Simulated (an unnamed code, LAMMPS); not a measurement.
# Zn in place of Ga at several sites of Ga2O3 with crystalline order left by the classical run (65 atoms), part 2 of 3

At which site of Ga2O3 with crystalline order left by the classical run (65 atoms) does Zn in place of Ga cost least, and what about the site decides it?

unnamed code; Kohn-Sham DFT, revPBE, PAW (set soft_1), plane waves.

The cell: 26 Ga and 39 O. The quench rate of 100 K/ps is orders of magnitude faster than experiment. The network of bonds at the start is that of the classical potential that made the cell. Sampling is at Γ alone, for a cell whose shortest periodic width is 9 Å.

So far. Step 2 (Single point at the start): The r.m.s. force at the start is 0.37 eV/Å. Step 3 (Relaxation): The relaxation converged after 6 steps, 1.86 eV below its start, with a largest force component of 0.028 eV/Å.

### Step 4. Single point at the relaxed geometry

The electronic structure is read at the final geometry, in a run of its own.

Contents of input.yaml:

```yaml
crystal:
  lattice:
    - [8.65831, 0.0, 0.0]
    - [0.0, 8.65831, 0.0]
    - [0.0, 0.0, 8.65831]
  atoms:
    - { symbol: Ga, position: [0.83884, 0.22193, 0.52722] }
    - { symbol: Ga, position: [0.25695, 0.563, 0.27733] }
    - { symbol: Ga, position: [0.54354, 0.41582, 0.11156] }
    - { symbol: Ga, position: [0.05465, 0.53722, 0.99609] }
    - { symbol: Ga, position: [0.74719, 0.01098, 0.22117] }
    - { symbol: Ga, position: [0.18719, 0.69593, 0.70519] }
    [... 53 atom lines left out ...]
    - { symbol: O, position: [0.18172, 0.6007, 0.48934] }
    - { symbol: O, position: [0.67337, 0.83949, 0.81496] }
    - { symbol: O, position: [0.07579, 0.16946, 0.57635] }
    - { symbol: O, position: [0.3468, 0.32246, 0.61587] }
    - { symbol: O, position: [0.95112, 0.72226, 0.65741] }
    - { symbol: O, position: [0.21306, 0.90468, 0.66266] }
kpoints:
  mp_grid: { grid: [1, 1, 1] }
hamiltonian:
  xc: revpbe
  pseudopotentials: { kind: paw, paw: { folder: soft_1 } }
scf:
  occupations: { method: fixed }
output:
  forces: true
  stress: true
  populations: true
  dos:
    method: { smearing: { sigma: 0.08 } }
    de: 0.1
    projected: { site_lists: { Ga: [Ga], O: [O] } }
  eigenvalues: true
  write_density: true
  write_potential: true
  volumetric_format: npy
  elf: true
```

Launch:

```bash
$ dft run input.yaml --threads 4 --pin off --max-ram 8192MiB --backend cpu --events-out ev --progress --plain --runs-dir out
```

Numbers of over 12 decimals in the logs are rounded to 6 here.

Output:

```text
[...]
Crystal: 65 atoms, lattice volume = 649.082 Å³
Basis set: ecut = 420 eV, 12797 PW (Γ), exchange–correlation on 120×120×120 points (8 copies of the dense FFT grid, shifted against one another)
Bands: 351, of which v1, the nominal top of the filled ones, is band 286 counted from 1 (285 counted from 0)
Symmetry: 1 space group operations
[...]
k-points: 1
[...]
SCF iter   1: F=—  HF=-120666.056198 eV  |F-HF|=—  |Δ(HF+E_count)|=         —  Δρ=1.27e-1  dr2=5.02e1  ethr=3.10e-3  ⟨swp⟩=4.0  Hψ=993  notcnv=0  defer=57
[...]
SCF iter  13: F=-120650.131071 eV  HF=-120650.131071 eV  |F-HF|=2.82e-9  |Δ(HF+E_count)|=  7.57e-10  Δρ=1.10e-6  dr2=7.06e-9  ethr=1.75e-11  ⟨swp⟩=8.0  Hψ=2073  notcnv=0
SCF 1 converged in 13 iterations: F = -120650.131071 eV  dr2 = 7.06e-9
[...]
SCF converged after 13 iterations
Free energy (F): -120650.131071 eV
[...]
Internal energy: -120650.131071 eV  (E = F + TS)
E sigma→0 (E₀):  -120650.131071 eV
Fermi energy:    9.603399 eV
[...]
--- Forces (eV/Å), atoms counted from 1 ---
  atom   1  Ga     0.00501793    -0.00102841    -0.00641733
  atom   2  Ga    -0.00604356    -0.00281355    -0.00220362
  atom   3  Ga     0.00646526     0.00874876     0.00944332
  atom   4  Ga     0.00649096    -0.00234621     0.00913011
  atom   5  Ga     0.02664555    -0.00101288     0.01588891
  atom   6  Ga     0.01025421    -0.00057793     0.00081244
  atom   7  Ga    -0.01609499     0.00001324     0.01418061
  atom   8  Ga     0.00074664    -0.00590455    -0.01395503
  atom   9  Ga     0.00467824    -0.00254235     0.00219074
  atom  10  Ga    -0.02633951    -0.01933559     0.00990039
  atom  11  Ga    -0.00173757     0.00043069     0.00227944
  atom  12  Ga    -0.00255613    -0.00315889    -0.00047592
  atom  13  Ga     0.00766437    -0.01059097     0.00572791
  atom  14  Ga     0.01518325     0.00484599    -0.00575138
[...]
atom  64  O      0.00392364    -0.00840376     0.00359980
  atom  65  O      0.01019439     0.00773990     0.00225456
  max |Σ_I F_I| component: 8.61e-6 eV/Å
--- Stress (GPa, compression-positive) ---
       16.810956      -1.079500      -2.724028
       -1.079500      13.484084      -4.753574
       -2.724028      -4.753574      12.584823
  P = ⅓ Tr σ = 14.2933 GPa (142.933 kbar)
--- Band table (eV) ---
[...]
--- Löwdin populations: 65 sites ---
  site symbol       q [e]
     0     Ga     11.9284
     1     Ga     11.9311
     2     Ga     11.9080
[...]
64      O      6.6813
  spilling = 0.002612 (of n_electrons = 572.000000)
```

The job ended after 8.3 s (4 threads of Intel Xeon Platinum 8375C at 2.90GHz (Ice Lake), shared host; peak memory 0.98 GiB; 29 s of CPU time).

The run gave:

| Property | Result |
| --- | --- |
| free energy | -120650.1311 eV |
| free energy per atom | -1856.1559 eV/atom |
| SCF cycles | 13 |
| pressure | 14.29 GPa |
| r.m.s. force component | 0.0084 eV/Å |
| longest force | 0.03414 eV/Å |
| Fermi energy | 9.603 eV |
| gap (highest filled to lowest empty level) | 1.754 eV |
| spilling of the projection | 0.002612 |

Löwdin charges by element and coordination (they lack the spilled electrons, 0.023 e an atom on average):

```tsv
element	coordination	atoms	mean charge (e)	spread	least	most
Ga	all	26	1.08	0.0215	1.04	1.14
Ga	4	3	1.12	0.0111	1.11	1.14
Ga	5	4	1.09	0.009	1.08	1.10
Ga	6	19	1.07	0.0133	1.04	1.09
O	all	39	-0.681	0.014	-0.710	-0.655
O	3	18	-0.687	0.0129	-0.710	-0.667
O	4	13	-0.669	0.0104	-0.691	-0.655
O	5	8	-0.688	0.0057	-0.700	-0.683
```

Density of states as counts of states in windows of 1 eV (from the Fermi level), total and the larger projections:

```tsv
from (eV)	to (eV)	total	O p	Ga p	O s	Ga d
-18	-17	26.5	0.1	3.1	19.5	3.4
-17	-16	0.5	0.0	0.0	0.3	0.1
-16	-14	0.0	0.0	0.0	0.0	0.0
-14	-13	217.1	3.0	0.8	1.3	211.7
-13	-12	42.9	0.4	0.6	4.1	37.5
-12	-8	0.0	0.0	0.0	0.0	0.0
-8	-7	10.0	6.1	0.4	0.3	0.2
-7	-6	28.0	17.7	1.9	1.1	0.5
-6	-5	22.6	15.7	3.4	0.8	0.3
-5	-4	23.7	17.6	3.7	0.9	0.4
-4	-3	33.8	27.5	4.3	0.9	0.5
-3	-2	44.9	39.6	3.4	0.6	0.7
-2	-1	50.7	47.7	1.2	0.4	0.7
-1	0	19.7	19.0	0.2	0.1	0.2
0	1	0.5	0.5	0.0	0.0	0.0
1	2	2.0	0.1	0.0	0.7	0.0
2	4	0.0	0.0	0.0	0.0	0.0
4	5	7.6	2.3	0.9	0.9	0.0
```

The curve was stored every 0.100 eV, coarse against its broadening of 0.08 eV, so these counts are rough.

With fixed occupations the program's Fermi level is the highest filled level; weight inside the gap is the broadening of levels at its edges.

Between -20 and -18 eV lie 51 more states.

The levels nearest the highest filled one (over half full), pooled over k-points and spins:

```tsv
level less the highest filled one (eV)	occupation
-0.706	2
-0.680	2
-0.610	2
-0.543	2
-0.298	2
0	2
1.75	0
4.49	0
4.86	0
4.93	0
4.99	0
5.12	0
```

Electrostatic potential energy in the ab plane at fractional z = 0.915, with atoms of Ga and O within 0.2 Å of it. With pseudopotentials it is smooth inside the atoms' cores, unlike the true potential.

Values in eV, 13 rows by 16 columns, each cell a mean:
```
  3  14  13  12  11 -14 -22   0   8  10  13  14  12   7   5  -3
 11  13  12  10  10 -11 -19   0   8  11  13  12   5  15  19   5
  7 -10  -8  10  12  11   5   9  16   5  10  11   4  22  26   7
  4 -23 -20   9  14  12   4  20  28   9   9  13   9   4   4   6
  7   2   6  13  14  14   9   5   6   6  12  14   6 -16  -9  10
  2   2   5  11  13  13  13  12  12  13  15  15   5 -21 -14   5
  2   2   6   9   5   4   8  12  14  15  15  15  15  11  11   7
 10  10  11   7   1   4   3   2  -9   5  14  15  15  14  13  12
 13  14  13  10   4   3   8 -11 -25  -9  14  14  13  11   9  11
  9  14  13  -4 -10   9  13  10   2  10  14  14   9   5  12   5
  6  14  13 -13 -19   7  13   8   5   8  12  13   5  18  28  15
 10  15  15  13  11  14   9   2  11   3   9  13  10   5  10   4
 -5  14  15  14  14  13   8   3   7   2  10  14  13  11   8 -11
```
Columns run along a (8.7 Å; values clipped at the 3rd and 97th percentile), rows up along b (8.7 Å). Atoms in or near the plane, at fractional coordinates: Ga at (0.89, 0.18), Ga at (0.87, 0.82), Ga at (0.51, 0.73), O at (0.38, 0.92), O at (0.85, 0.60), O at (0.11, 0.74), O at (0.52, 0.35).

Valence density in the ab plane at fractional z = 0.915, with atoms of Ga and O within 0.2 Å of it. It is the smooth field of the valence electrons, not physical close to the nuclei.

Values in e/Å³, 13 rows by 16 columns, each cell a mean:
```
 1  0  0  0  0  3  5  1  0  0  0  0  0  0  1  1
 0  0  0  0  0  3  4  1  0  0  0  0  0  5  8  1
 1  2  2  0  0  0  1  2  5  1  0  0  0  9 17  1
 1  5  4  1  0  0  0  6 18  2  0  0  0  1  1  0
 0  1  1  0  0  0  0  1  1  0  0  0  1  3  2  0
 1  1  0  0  0  0  0  0  0  0  0  0  1  4  3  1
 0  1  0  0  0  0  0  0  0  0  0  0  0  0  0  0
 0  0  0  0  1  1  0  1  2  1  0  0  0  0  0  0
 0  0  0  0  0  0  0  2  6  2  0  0  0  0  0  0
 0  0  0  2  2  1  0  1  1  1  0  0  0  1  3  1
 0  0  0  3  4  1  0  0  0  0  0  0  0  5 26  4
 0  0  0  0  0  0  0  1  2  1  0  0  0  1  2  1
 2  0  0  0  0  0  1  1  1  0  0  0  0  0  1  2
```
Columns run along a (8.7 Å), rows up along b (8.7 Å). Atoms in or near the plane, at fractional coordinates: Ga at (0.89, 0.18), Ga at (0.87, 0.82), Ga at (0.51, 0.73), O at (0.38, 0.92), O at (0.85, 0.60), O at (0.11, 0.74), O at (0.52, 0.35).

Filled and empty levels are parted by 1.75 eV (at Γ alone); a semilocal functional tends to put such gaps too low. In a disordered cell it changes from sample to sample, and tail or defect levels can set it. Mean Löwdin charges: Ga +1.08, O -0.68 e.

### Step 5. Zn on a site of Ga, site Ga15

The site has 4 bonded neighbours (O4) at 1.86 Å on average, by cutoffs that count no bonds between two metal atoms or like ions. The change is made in the relaxed cell and the atoms are relaxed again, with spin allowed.

Contents of input.yaml:

```yaml
crystal:
  lattice:
    - [8.65831, 0.0, 0.0]
    - [0.0, 8.65831, 0.0]
    - [0.0, 0.0, 8.65831]
  atoms:
    [... atom lines 1 to 11 left out ...]
    - { symbol: Ga, position: [0.14384, 0.38419, 0.54379] }
    - { symbol: Ga, position: [0.87485, 0.82206, 0.90954] }
    - { symbol: Ga, position: [0.59576, 0.32218, 0.70849] }
    - { symbol: Zn, position: [0.50582, 0.73481, 0.89506], spin: 0.6 }
    - { symbol: Ga, position: [0.31695, 0.41087, 0.83315] }
    - { symbol: Ga, position: [0.21649, 0.87343, 0.05624] }
    - { symbol: Ga, position: [0.11323, 0.07715, 0.36086] }
    [... atom lines 19 to 65 left out ...]
magnetization:
  spin_polarized: true
kpoints:
  mp_grid: { grid: [1, 1, 1] }
hamiltonian:
  xc: revpbe
  pseudopotentials: { kind: paw, paw: { folder: soft_1 } }
scf:
  occupations: { method: fermi_dirac, width: 0.025 }
  lower_state_search: "off"
output:
  forces: true
  eigenvalues: true
relax:
  f_tol: 0.05
  max_steps: 90
```

Output:

```text
[...]
Crystal: 65 atoms, lattice volume = 649.082 Å³
Basis set: ecut = 420 eV, 12797 PW (Γ), exchange–correlation on 120×120×120 points (8 copies of the dense FFT grid, shifted against one another)
Bands: 352, of which v1, the nominal top of the filled ones, is band 286 counted from 1 (285 counted from 0)
Symmetry: 1 space group operations
[...]
k-points: 1
[...]
Starting moments: Σ|m| = 3 μB on 5 of 65 sites
[...]
SCF iter   1: F=—  HF=-120198.304399 eV  |F-HF|=—  |Δ(HF+E_count)|=         —  Δρ=6.79e-2 (↑6.26e-2 ↓6.79e-2)  dr2=5.07e1  dr2_m=1.46e0  M=1.000 μB ∫|m|=1.378 μB  β_m=0.30  ethr=3.10e-3  ⟨swp⟩=6.0  Hψ=2489  notcnv=0
[...]
spin=Collinear: Resta preconditioning applied to the charge; magnetization (m = ρ↑ − ρ↓) channel mixes plain (no charge-response kernel on spin).
SCF iter   2: F=—  HF=-120189.467627 eV  |F-HF|=—  |Δ(HF+E_count)|=    8.84e0  Δρ=4.39e-2 (↑4.16e-2 ↓4.39e-2)  dr2=2.22e1  dr2_m=5.39e-1  M=1.000 μB ∫|m|=1.268 μB  β_m=0.30  ethr=3.10e-3  ⟨swp⟩=3.0  Hψ=1383  notcnv=0  defer=116
[...]
SCF iter  10: F=—  HF=-120182.994544 eV  |F-HF|=—  |Δ(HF+E_count)|=   2.45e-2  Δρ=4.19e-3 (↑1.38e-3 ↓4.19e-3)  dr2=2.28e-1  dr2_m=1.87e-2  M=1.000 μB ∫|m|=1.136 μB  β_m=0.30  ethr=7.64e-5  ⟨swp⟩=3.0  Hψ=607  notcnv=0  defer=116
[...]
spin-set hold released at iteration 10 (site moments contracting): the magnetisation degrees of freedom join the quasi-Newton model from the next iteration; the mixer history was flushed
SCF iter  11: F=—  HF=-120183.014324 eV  |F-HF|=—  |Δ(HF+E_count)|=   1.98e-2  Δρ=9.57e-3 (↑8.56e-4 ↓9.57e-3)  dr2=7.27e-1  dr2_m=1.35e-1  M=0.999 μB ∫|m|=1.146 μB  β_m=0.16  ethr=4.00e-5  ⟨swp⟩=2.5  Hψ=975  notcnv=0  defer=116  recentre
[...]
SCF iter  20: F=-120182.991003 eV  HF=-120182.991004 eV  |F-HF|=1.13e-6  |Δ(HF+E_count)|=   8.57e-7  Δρ=1.51e-5 (↑3.25e-6 ↓1.51e-5)  dr2=1.86e-6  dr2_m=3.02e-7  M=1.000 μB ∫|m|=1.115 μB  ethr=2.35e-9  ⟨swp⟩=2.0  Hψ=1767  notcnv=0
SCF 1 converged in 20 iterations: F = -120182.991003 eV  dr2 = 1.86e-6
[...]
relax step   1: F+E_penalty+E_count = -120182.99100252 eV  Δ(F+E_penalty+E_count) = +0.000e0 eV  max|allowed force component| = 1.201e0 eV/Å  Δτ_max = 0.0000 Å  (20 SCF iters, dr2 threshold 6.25e-5 eV, accepted)
[... from here on, the SCF cycles and remarks between the steps are left out ...]
relax step   2: F+E_penalty+E_count = -120183.22417889 eV  Δ(F+E_penalty+E_count) = -2.332e-1 eV  max|allowed force component| = 8.686e-1 eV/Å  Δτ_max = 0.0484 Å  (11 SCF iters, dr2 threshold 9.02e-5 eV, accepted)
relax step   3: F+E_penalty+E_count = -120183.24437843 eV  Δ(F+E_penalty+E_count) = -2.020e-2 eV  max|allowed force component| = 1.299e0 eV/Å  Δτ_max = 0.1864 Å  (8 SCF iters, dr2 threshold 4.72e-5 eV, accepted)
relax step   4: F+E_penalty+E_count = -120183.65529594 eV  Δ(F+E_penalty+E_count) = -4.109e-1 eV  max|allowed force component| = 4.786e-1 eV/Å  Δτ_max = 0.1038 Å  (8 SCF iters, dr2 threshold 1.00e-4 eV, accepted)
relax step   5: F+E_penalty+E_count = -120183.66586553 eV  Δ(F+E_penalty+E_count) = -1.057e-2 eV  max|allowed force component| = 5.009e-1 eV/Å  Δτ_max = 0.1161 Å  (7 SCF iters, dr2 threshold 3.11e-5 eV, accepted)
relax step   6: F+E_penalty+E_count = -120183.74302178 eV  Δ(F+E_penalty+E_count) = -7.716e-2 eV  max|allowed force component| = 1.353e-1 eV/Å  Δτ_max = 0.0672 Å  (6 SCF iters, dr2 threshold 3.40e-5 eV, accepted)
relax step   7: F+E_penalty+E_count = -120183.68909531 eV  Δ(F+E_penalty+E_count) = +5.393e-2 eV  max|allowed force component| = 3.016e-1 eV/Å  Δτ_max = 0.1513 Å  (11 SCF iters, rejected (line search))
relax step   8: F+E_penalty+E_count = -120183.76190874 eV  Δ(F+E_penalty+E_count) = -1.889e-2 eV  max|allowed force component| = 8.560e-2 eV/Å  Δτ_max = 0.0588 Å  (10 SCF iters, accepted)
relax step   9: F+E_penalty+E_count = -120183.76768877 eV  Δ(F+E_penalty+E_count) = -5.780e-3 eV  max|allowed force component| = 1.131e-1 eV/Å  Δτ_max = 0.0452 Å  (10 SCF iters, accepted)
relax step  10: F+E_penalty+E_count = -120183.77001027 eV  Δ(F+E_penalty+E_count) = -2.322e-3 eV  max|allowed force component| = 5.102e-2 eV/Å  Δτ_max = 0.0120 Å  (6 SCF iters, dr2 threshold 5.11e-6 eV, accepted)
relax step  11: F+E_penalty+E_count = -120183.77135982 eV  Δ(F+E_penalty+E_count) = -1.350e-3 eV  max|allowed force component| = 3.565e-2 eV/Å  Δτ_max = 0.0227 Å  (9 SCF iters, accepted)
SCF converged after 9 iterations
Magnetization: 1.0000 μB (286.0000 up, 285.0000 down)
Absolute magnetization: 1.1596 μB (∫|ρ↑−ρ↓|, with the PAW one-centre terms)
[...]
Per-site moments (μB) at R_I (Å): [(-0.000112988, 0.761551), (-3.749294533616506e-5, 0.774031), (0.000428488, 0.764449), (-1.4486229105432876e-5, 0.788045), (-0.000656208, [...]
Free energy (F): -120183.771360 eV
[...]
Internal energy: -120183.771360 eV  (E = F + TS)
E sigma→0 (E₀):  -120183.771360 eV
Fermi energy:    9.870423 eV
[...]
--- Forces (eV/Å), atoms counted from 1 ---
  atom   1  Ga     0.01400645     0.01145664    -0.00176985
  atom   2  Ga    -0.00778235     0.00082332    -0.00288497
  atom   3  Ga    -0.00267724     0.00008177    -0.00401554
  atom   4  Ga     0.00396059     0.00227452     0.00336427
  atom   5  Ga     0.02049914    -0.00023430    -0.00660076
  atom   6  Ga    -0.00024731     0.00862222     0.00359270
  atom   7  Ga    -0.03565344    -0.00895236    -0.00148035
  atom   8  Ga     0.01263394     0.01007258     0.00141400
  atom   9  Ga    -0.01816396     0.00610483     0.00506161
  atom  10  Ga    -0.02820157    -0.02352108    -0.01972974
  atom  11  Ga    -0.00008448    -0.00153978    -0.00128017
  atom  12  Ga     0.00008002     0.00033562    -0.00036083
  atom  13  Ga     0.01246329    -0.01076294     0.00731560
  atom  14  Ga    -0.00492903    -0.00349825    -0.00118022
[...]
atom  64  O     -0.00635997     0.00616917     0.00161960
  atom  65  O     -0.00136379    -0.00747011    -0.00466061
  max |Σ_I F_I| component: 2.54e-5 eV/Å
--- Band table (eV) ---
[...]
--- Relaxed structure (11 steps of the walk, 10 accepted, 0 SCFs on fresh bases) ---
  F+E_penalty+E_count = -120183.77135982 eV   max|allowed force component| = 3.565e-2 eV/Å
  atoms:
    - { symbol: Ga, position: [0.839701, 0.221817, 0.526118] }
    - { symbol: Ga, position: [0.256075, 0.559860, 0.277866] }
    - { symbol: Ga, position: [0.542788, 0.420210, 0.111265] }
    - { symbol: Ga, position: [0.055523, 0.538315, 0.996118] }
[...]
- { symbol: O, position: [0.213247, 0.905107, 0.665663] }
```

It took 1.9 min on 4 threads; peak memory 1.6 GiB.

The relaxation converged after 11 steps, 0.780 eV below its start, with a largest force component of 0.036 eV/Å.

Local excerpt of 10 atoms (numbers count through the whole input) about the Zn atom, after relaxation; x, y, z are measured from there.

```tsv
atom	x	y	z	distance (Å)	bonds	moment (μB)
Zn15	0.00	0.00	0.00	0.00	4	0.00
O41	-1.22	-1.01	-1.05	1.90	3	0.00
O46	0.36	-0.79	1.70	1.91	3	0.01
O61	1.50	1.04	-0.57	1.92	3	0.00
O30	-1.09	1.75	0.33	2.08	3	0.08
O52	1.23	-1.57	-1.85	2.72	3	0.01
O49	0.32	1.77	2.35	2.96	3	0.43
Ga21	0.98	1.74	-2.21	2.98	5	0.00
Ga17	-2.46	1.29	1.45	3.13	4	0.00
O39	2.95	-1.11	0.41	3.18	4	0.00
```

The column of bonds counts only the pairs O-Ga within 2.50 Å, O-Zn within 2.48 Å; other neighbours, such as metal atoms beside each other in a compound, aren't counted, and periodic images can show an atom twice.

The largest move is 0.22 Å, by O58.

### Step 6. Zn on a site of Ga, site Ga10

The site has 6 bonded neighbours (O6) at 2.09 Å on average. 

Input and log are left out; they have the form of those shown for this kind of step.

Run time: 80 s. Hardware: 4 threads of Intel Xeon Platinum 8375C at 2.90GHz (Ice Lake), shared host; peak memory 1.6 GiB.

The relaxation converged after 8 steps, 0.726 eV below its start, with a largest force component of 0.042 eV/Å.

(Part 2 of 3 ends here.)

[Logs are printed without paths, hosts, clocks, repeated set-up lines and the standing remarks that a program may print on its own settings, such as how far it seeks lower states.]

[Hosts, paths, dates, database ids (printed as entryN), source tags and the programs' standing remarks are cut or masked in the printed files.]
